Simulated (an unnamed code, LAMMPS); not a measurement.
# 42Ga2O3-58Al2O3 (mol %) with crystalline order left by the classical run (95 atoms): from LDA to hybrid functionals, part 3 of 4

What does exact exchange change in 42Ga2O3-58Al2O3 (mol %) with crystalline order left by the classical run (95 atoms)?

unnamed code; Kohn-Sham DFT, PBE, PAW (set soft_2), plane waves.

The cell: 16 Ga, 22 Al and 57 O. The quench rate of 100 K/ps far exceeds what a furnace or splat quench reaches. The starting topology of bonds comes from the classical model. Sampling is at Γ alone, for a cell whose shortest periodic width is 10 Å.

So far. Step 6 (Functional LDA): Forces differ from the reference by 103 meV/Å r.m.s., 18 % of their size; the pressure by -12 GPa and the gap by -0.088 eV. Step 7 (Functional PBE0): Forces differ from the reference by 109 meV/Å r.m.s., 19 % of their size; the pressure by -7.7 GPa and the gap by +2.5 eV. It took 4.3 min and 18 cycles; the reference's time can't be set against it, since the two runs asked for unlike analyses.

### Step 8. Functional PBEsol

PBEsol restores the gradient expansion of exchange for slowly varying densities and usually gives shorter bonds in solids than PBE.

This step: Kohn-Sham DFT, PBEsol, PAW (set soft_2), plane waves (unnamed code).

Contents of input.yaml:

```yaml
crystal:
  lattice:
    - [9.81985, 0.0, 0.0]
    - [0.0, 9.81985, 0.0]
    - [0.0, 0.0, 9.81985]
  atoms:
    [... the 95 atom lines of step 3 ...]
kpoints:
  mp_grid: { grid: [1, 1, 1] }
hamiltonian:
  xc: pbesol
scf:
  occupations: { method: fixed }
output:
  forces: true
  stress: true
  populations: true
  dos:
    method: { smearing: { sigma: 0.08 } }
    de: 0.1
    projected: { site_lists: { Al: [Al], Ga: [Ga], O: [O] } }
  eigenvalues: true
```

Run with:

```
$ dft run input.yaml --threads 4 --pin off --max-ram 8192MiB --backend cpu --events-out ev --progress --plain --runs-dir out
```

Numbers of over 12 decimals in the logs are rounded to 6 here.

What it wrote:

```text
[...]
Crystal: 95 atoms, lattice volume = 946.923 Å³
Basis set: ecut = 420 eV, 18613 PW (Γ), exchange–correlation on 144×144×144 points (8 copies of the dense FFT grid, shifted against one another)
Bands: 403, of which v1, the nominal top of the filled ones, is band 308 counted from 1 (307 counted from 0)
Symmetry: 1 space group operations
[...]
k-points: 1
[...]
SCF iter   1: F=—  HF=-103482.211331 eV  |F-HF|=—  |Δ(HF+E_count)|=         —  Δρ=1.52e-2  dr2=1.71e0  ethr=1.77e-3  ⟨swp⟩=5.0  Hψ=1318  notcnv=0  defer=92
[...]
SCF iter   9: F=—  HF=-103481.721946 eV  |F-HF|=—  |Δ(HF+E_count)|=   1.05e-7  Δρ=4.58e-6  dr2=1.46e-7  ethr=1.62e-11  ⟨swp⟩=15.0  Hψ=2393  notcnv=0
SCF iter  10: F=-103481.721946 eV  HF=-103481.721946 eV  |F-HF|=7.28e-10  |Δ(HF+E_count)|=   2.32e-8  Δρ=1.70e-6  dr2=2.61e-8  ethr=1.62e-11  ⟨swp⟩=4.0  Hψ=1103  notcnv=0
SCF 1 converged in 10 iterations: F = -103481.721946 eV  dr2 = 2.61e-8
[...]
SCF converged after 10 iterations
Free energy (F): -103481.721946 eV
[...]
Internal energy: -103481.721946 eV  (E = F + TS)
E sigma→0 (E₀):  -103481.721946 eV
Fermi energy:    7.643510 eV
[...]
Σ components = -103481.721946   (vs F -103481.721946, Δ=0.00e0)
--- Forces (eV/Å), atoms counted from 1 ---
  atom   1  Ga    -0.28049883     0.23176084    -0.76626937
  atom   2  Ga    -0.03630165    -0.11728856    -0.09665042
  atom   3  Ga    -0.31284226    -0.29627339     0.45405477
  atom   4  Ga    -0.03642006    -0.14936953     0.85988431
[...]
atom  95  O      1.09371746     0.07268767     0.34667749
  max |Σ_I F_I| component: 2.26e-5 eV/Å
--- Stress (GPa, compression-positive) ---
       -1.205259      -0.016881       0.941275
       -0.016886       1.518391      -1.258129
        0.941274      -1.258126       5.072856
  P = ⅓ Tr σ = 1.7953 GPa (17.953 kbar)
--- Band table (eV) ---
[...]
--- Löwdin populations: 95 sites ---
  site symbol       q [e]
     0     Ga     11.9901
     1     Ga     12.0042
     2     Ga     11.9396
[...]
94      O      6.7276
  spilling = 0.005576 (of n_electrons = 616.000000)
```

Elapsed: 16 s, on 4 threads of Arm Neoverse V2, shared host; peak memory 1.4 GiB.

Forces differ from the reference by 50 meV/Å r.m.s., 8.7 % of their size; the pressure by -5.6 GPa and the gap by -0.075 eV.

### Step 9. Functional B3LYP

B3LYP mixes in a fifth of exact exchange at all ranges, with LYP correlation.

This step: Kohn-Sham DFT, B3LYP, PAW (set soft_2), plane waves (unnamed code).

Changes to input.yaml since step 8:

```diff
@@ -10,3 +10,3 @@
 hamiltonian:
-  xc: pbesol
+  xc: b3lyp
 scf:
```

What it wrote:

```text
[...]
Crystal: 95 atoms, lattice volume = 946.923 Å³
Basis set: ecut = 420 eV, 18613 PW (Γ), exchange–correlation on 144×144×144 points (8 copies of the dense FFT grid, shifted against one another)
Bands: 403, of which v1, the nominal top of the filled ones, is band 308 counted from 1 (307 counted from 0)
Symmetry: 1 space group operations
[...]
k-points: 1
[...]
SCF iter   1: F=—  HF=-105084.723705 eV  |F-HF|=—  |Δ(HF+E_count)|=         —  Δρ=1.76e-2  dr2=2.04e0  ethr=1.77e-3  ⟨swp⟩=10.0  Hψ=1980  notcnv=0
[...]
SCF iter   4: F=—  HF=-105084.137605 eV  |F-HF|=—  |Δ(HF+E_count)|=   2.12e-3  Δρ=7.66e-4  dr2=3.62e-3  ethr=1.47e-6  ⟨swp⟩=4.0  Hψ=1034  notcnv=0
SCF iter   5: F=-105084.137705 eV  HF=-105084.137958 eV  |F-HF|=2.53e-4  |Δ(HF+E_count)|=   3.53e-4  Δρ=2.15e-4  dr2=3.71e-4  ethr=5.88e-7  ⟨swp⟩=4.0  Hψ=1131  notcnv=0
SCF 1 stopped early in 5 iterations: F = -105084.137705 eV  dr2 = 3.71e-4
[...]
Frozen-core exchange: fock
SCF iter   1: F=—  HF=-105125.251534 eV  |F-HF|=—  |Δ(HF+E_count)|=         —  Δρ=1.02e-2  dr2=5.17e-1  ethr=6.03e-7  ⟨swp⟩=11.0  Hψ=2364  notcnv=0
[...]
SCF iter   6: F=—  HF=-105125.230398 eV  |F-HF|=—  |Δ(HF+E_count)|=   1.34e-4  Δρ=1.45e-4  dr2=2.04e-4  ethr=1.10e-7  ⟨swp⟩=4.0  Hψ=1165  notcnv=0
SCF iter   7: F=-105125.230338 eV  HF=-105125.230344 eV  |F-HF|=6.13e-6  |Δ(HF+E_count)|=   5.38e-5  Δρ=3.24e-5  dr2=2.43e-5  ethr=3.03e-8  ⟨swp⟩=3.0  Hψ=971  notcnv=0
SCF 2 stopped early in 7 iterations: F = -105125.230338 eV  dr2 = 2.43e-5
[...]
hybrid outer 1: dexx = +2.003e-1 eV, tail = 2.53e-4 eV
Frozen-core exchange: fock
SCF iter   1: F=—  HF=-105125.227874 eV  |F-HF|=—  |Δ(HF+E_count)|=         —  Δρ=3.48e-5  dr2=9.13e-6  ethr=2.05e-7  ⟨swp⟩=5.0  Hψ=996  notcnv=0
[...]
SCF iter   5: F=—  HF=-105125.227882 eV  |F-HF|=—  |Δ(HF+E_count)|=   4.68e-8  Δρ=1.55e-6  dr2=2.07e-8  ethr=1.41e-11  ⟨swp⟩=4.0  Hψ=1238  notcnv=0
SCF iter   6: F=-105125.227882 eV  HF=-105125.227882 eV  |F-HF|=1.89e-10  |Δ(HF+E_count)|=   5.20e-9  Δρ=2.64e-7  dr2=1.12e-9  ethr=3.01e-12  ⟨swp⟩=3.0  Hψ=954  notcnv=0
SCF 3 converged in 6 iterations: F = -105125.227882 eV  dr2 = 1.12e-9
[...]
Free energy (F): -105125.227882 eV
Frozen-core exchange: fock
[...]
Internal energy: -105125.227882 eV  (E = F + TS)
E sigma→0 (E₀):  -105125.227882 eV
Fermi energy:    6.554418 eV
[...]
Σ components = -105125.227882   (vs F -105125.227882, Δ=0.00e0)
--- Forces (eV/Å), atoms counted from 1 ---
  atom   1  Ga    -0.24555892     0.29798673    -0.79396887
  atom   2  Ga    -0.07980647    -0.19018669    -0.07693947
  atom   3  Ga    -0.39264819    -0.34002332     0.52186084
  atom   4  Ga    -0.03674504    -0.13781560     0.89173221
[...]
atom  95  O      0.86066960    -0.00718324     0.21094721
  max |Σ_I F_I| component: 2.02e-4 eV/Å
--- Stress (GPa, compression-positive) ---
        0.840387      -0.033187       0.808016
       -0.033176       3.919636      -1.081103
        0.808022      -1.081112       7.097861
  P = ⅓ Tr σ = 3.9526 GPa (39.526 kbar)
--- Band table (eV) ---
[...]
--- Löwdin populations: 95 sites ---
  site symbol       q [e]
     0     Ga     11.8715
     1     Ga     11.8867
     2     Ga     11.8246
[...]
94      O      6.7995
  spilling = 0.005505 (of n_electrons = 616.000000)
```

It took 3.8 min on 4 threads; peak memory 3.3 GiB; 15 min of CPU time.

Forces differ from the reference by 113 meV/Å r.m.s., 20 % of their size; the pressure by -3.5 GPa and the gap by +2.1 eV. It took 3.8 min and 18 cycles; the reference's time can't be set against it, since the two runs asked for unlike analyses.

### Step 10. A changed input

The input is spoilt on purpose; the run shows how that looks.

This step: Kohn-Sham DFT, PBE+U, PAW (set soft_2), plane waves (unnamed code).

input.yaml, the sections that differ from step 9:

```yaml
hamiltonian:
  xc: pbe
  hubbard: { sites: [{ species: O, l: p, u_eff: -5.0 }] }
scf:
  occupations: { method: fixed }
  max_iter: 60
output:
  forces: true
# crystal, kpoints: as in step 9
```

What it wrote:

```text
Ga: projections on atomic orbitals take those of the free atom [Ar] 3d10 4s2 4p1, of charge +0.00 (hamiltonian.pseudopotentials.projection_atoms); the dataset's partial waves leave at most 1.1e-6 of an orbital's norm unspanned inside its sphere
Al: projections on atomic orbitals take those of the free atom [Ne] 3s2 3p1, of charge +0.00 (hamiltonian.pseudopotentials.projection_atoms); the dataset's partial waves leave at most 3.3e-8 of an orbital's norm unspanned inside its sphere
O: projections on atomic orbitals take those of the free atom [He] 2s2 2p4, of charge +0.00 (hamiltonian.pseudopotentials.projection_atoms); the dataset's partial waves leave at most 1.9e-8 of an orbital's norm unspanned inside its sphere
[...]
Crystal: 95 atoms, lattice volume = 946.923 Å³
Basis set: ecut = 420 eV, 18613 PW (Γ), exchange–correlation on 144×144×144 points (8 copies of the dense FFT grid, shifted against one another)
Bands: 403, of which v1, the nominal top of the filled ones, is band 308 counted from 1 (307 counted from 0)
Symmetry: 1 space group operations
[...]
k-points: 1
[...]
SCF iter   1: F=—  HF=-104944.043818 eV  |F-HF|=—  |Δ(HF+E_count)|=         —  Δρ=1.15e-1  dr2=8.70e1  ethr=3.10e-3  ⟨swp⟩=4.0  Hψ=1138  notcnv=0  defer=93
[...]
SCF iter  13: F=-104888.160192 eV  HF=-104888.160192 eV  |F-HF|=4.53e-9  |Δ(HF+E_count)|=   1.69e-7  Δρ=2.66e-6  dr2=6.42e-8  ethr=1.62e-11  ⟨swp⟩=4.0  Hψ=1252  notcnv=0
SCF 1 converged in 13 iterations: F = -104888.160192 eV  dr2 = 6.42e-8
[...]
SCF converged after 13 iterations
Free energy (F): -104888.160192 eV
[...]
Internal energy: -104888.160192 eV  (E = F + TS)
E sigma→0 (E₀):  -104888.160192 eV
Fermi energy:    9.062803 eV
[...]
--- Forces (eV/Å), atoms counted from 1 ---
  atom   1  Ga    -0.38753811     0.32132786    -0.80432085
  atom   2  Ga     0.02204363    -0.10197642    -0.21174993
  atom   3  Ga    -0.30825883    -0.22882011     0.32715179
  atom   4  Ga    -0.06401422    -0.21805715     0.94952349
  atom   5  Ga     0.39444538    -0.17390290     0.06879068
  atom   6  Ga    -0.53452437    -0.13038388    -0.43568046
  atom   7  Ga     0.02094345     0.22985727     0.00106861
  atom   8  Ga     0.14429599    -0.30425291    -0.04933429
  atom   9  Ga     0.24492765    -0.63219674     0.19832007
  atom  10  Ga     0.14132820    -0.35331456     0.07001984
  atom  11  Ga     0.17234878    -0.57123996     0.17420331
  atom  12  Ga    -0.34642631     0.16764827    -0.14316640
  atom  13  Ga    -0.18818439    -0.76099129    -0.18829931
  atom  14  Ga     0.17527588     0.28772481     0.43093040
[...]
atom  94  O     -1.40278402     1.40107693    -1.18581932
  atom  95  O      1.48247194     0.25040412     0.31852090
  max |Σ_I F_I| component: 8.46e-5 eV/Å
Occupation matrices written to <dir>
```

The job ended after 15 s (4 threads; peak memory 1.4 GiB).

The SCF closed, but on a changed input, so its numbers are not taken as the system's.

The fault in the input: a negative U (hamiltonian.hubbard.sites = [{"species": "O", "l": "p", "u_eff": -5.0}]). The fix is to take out hamiltonian.hubbard.sites.

Against the plane-wave single point:

* r.m.s. difference of force components: 172.7 meV/Å
* longest difference of force vectors: 762.9 meV/Å
* force difference over r.m.s. force: 30.42 %

### Step 11. Another setting: basis.xc_grid = 3

Changed here: basis.xc_grid = 3.

This step: Kohn-Sham DFT, PBE, PAW (set soft_2), plane waves (unnamed code).

input.yaml, the sections that differ from step 10:

```yaml
hamiltonian:
  xc: pbe
scf:
  occupations: { method: fixed }
output:
  forces: true
  stress: true
  populations: true
  dos:
    method: { smearing: { sigma: 0.08 } }
    de: 0.1
    projected: { site_lists: { Al: [Al], Ga: [Ga], O: [O] } }
  eigenvalues: true
basis:
  xc_grid: 3
# crystal, kpoints: as in step 10
```

What it wrote:

```text
[...]
Crystal: 95 atoms, lattice volume = 946.923 Å³
Basis set: ecut = 420 eV, 18613 PW (Γ), exchange–correlation on 216×216×216 points (27 copies of the dense FFT grid, shifted against one another)
Bands: 403, of which v1, the nominal top of the filled ones, is band 308 counted from 1 (307 counted from 0)
Symmetry: 1 space group operations
[...]
k-points: 1
[...]
SCF iter   1: F=—  HF=-104775.173365 eV  |F-HF|=—  |Δ(HF+E_count)|=         —  Δρ=2.58e-3  dr2=7.42e-2  ethr=1.77e-3  ⟨swp⟩=5.0  Hψ=1317  notcnv=0  defer=92
[...]
SCF iter   8: F=—  HF=-104775.181681 eV  |F-HF|=—  |Δ(HF+E_count)|=   2.43e-7  Δρ=4.33e-6  dr2=1.72e-7  ethr=1.85e-10  ⟨swp⟩=2.0  Hψ=612  notcnv=0  defer=90
SCF iter   9: F=-104775.181681 eV  HF=-104775.181681 eV  |F-HF|=8.61e-9  |Δ(HF+E_count)|=   1.04e-7  Δρ=1.45e-6  dr2=2.12e-8  ethr=1.62e-11  ⟨swp⟩=15.0  Hψ=2214  notcnv=0
SCF 1 converged in 9 iterations: F = -104775.181681 eV  dr2 = 2.12e-8
[...]
SCF converged after 9 iterations
Free energy (F): -104775.181681 eV
[...]
Internal energy: -104775.181681 eV  (E = F + TS)
E sigma→0 (E₀):  -104775.181681 eV
Fermi energy:    7.778427 eV
[...]
Σ components = -104775.181681   (vs F -104775.181681, Δ=0.00e0)
--- Forces (eV/Å), atoms counted from 1 ---
  atom   1  Ga    -0.28812536     0.27257849    -0.76424960
  atom   2  Ga    -0.04687347    -0.13232612    -0.12225622
  atom   3  Ga    -0.30649926    -0.28408265     0.44744296
  atom   4  Ga    -0.04432354    -0.15278957     0.87258138
[...]
atom  95  O      1.08940930     0.10420512     0.27079624
  max |Σ_I F_I| component: 2.77e-5 eV/Å
--- Stress (GPa, compression-positive) ---
        4.394556      -0.026038       0.973929
       -0.026043       7.140055      -1.284553
        0.973928      -1.284549      10.756333
  P = ⅓ Tr σ = 7.4303 GPa (74.303 kbar)
--- Band table (eV) ---
[...]
--- Löwdin populations: 95 sites ---
  site symbol       q [e]
     0     Ga     11.9594
     1     Ga     11.9731
     2     Ga     11.9092
[...]
94      O      6.7482
  spilling = 0.005420 (of n_electrons = 616.000000)
```

Elapsed: 16 s, on 4 threads; peak memory 1.6 GiB; 61 s of CPU time.

Forces differ from the reference by 0.004 meV/Å r.m.s., 7.0e-4 % of their size.

### Step 12. All settings compared

Differences are against the plane-wave reference (Kohn-Sham DFT, PBE, PAW (set soft_2), plane waves), whose r.m.s. force component is 0.568 eV/Å. Energies are set beside the reference only for runs with its functional, potentials and electron count. Times are for 4 threads of Arm Neoverse V2, shared host. The reference's time includes grids, which some other runs skip.

```csv
run,"Δ force, r.m.s. (meV/Å)",share of r.m.s. force (%),Δ energy (meV/atom),Δ pressure (GPa),Δ gap (eV),cycles,time,host memory (GiB)
reference,-,-,-,-,-,9,16 s,1.4
functional HSE06,109,19.2,-,-7.64,1.75,19,4.3 min,3.3
functional r2SCAN (500 eV),85.9,15.1,-,-7.23,0.645,9,34 s,2.6
functional LDA,103,18.2,-,-11.8,-0.0884,10,16 s,1.3
functional PBE0,109,19.3,-,-7.74,2.51,18,4.3 min,3.3
functional PBEsol,49.5,8.72,-,-5.63,-0.0748,10,16 s,1.4
functional B3LYP,113,19.9,-,-3.48,2.10,18,3.8 min,3.3
basis.xc_grid = 3,0.004,7.0e-4,-0.0056,0,0,9,16 s,1.6
```

(Continued in part 4 of 4.)

[Logs are printed without paths, hosts, clocks, repeated set-up lines and the standing remarks that a program may print on its own settings, such as how far it seeks lower states.]

[Hosts, paths, dates, database ids (printed as entryN), source tags and the programs' standing remarks are cut or masked in the printed files.]
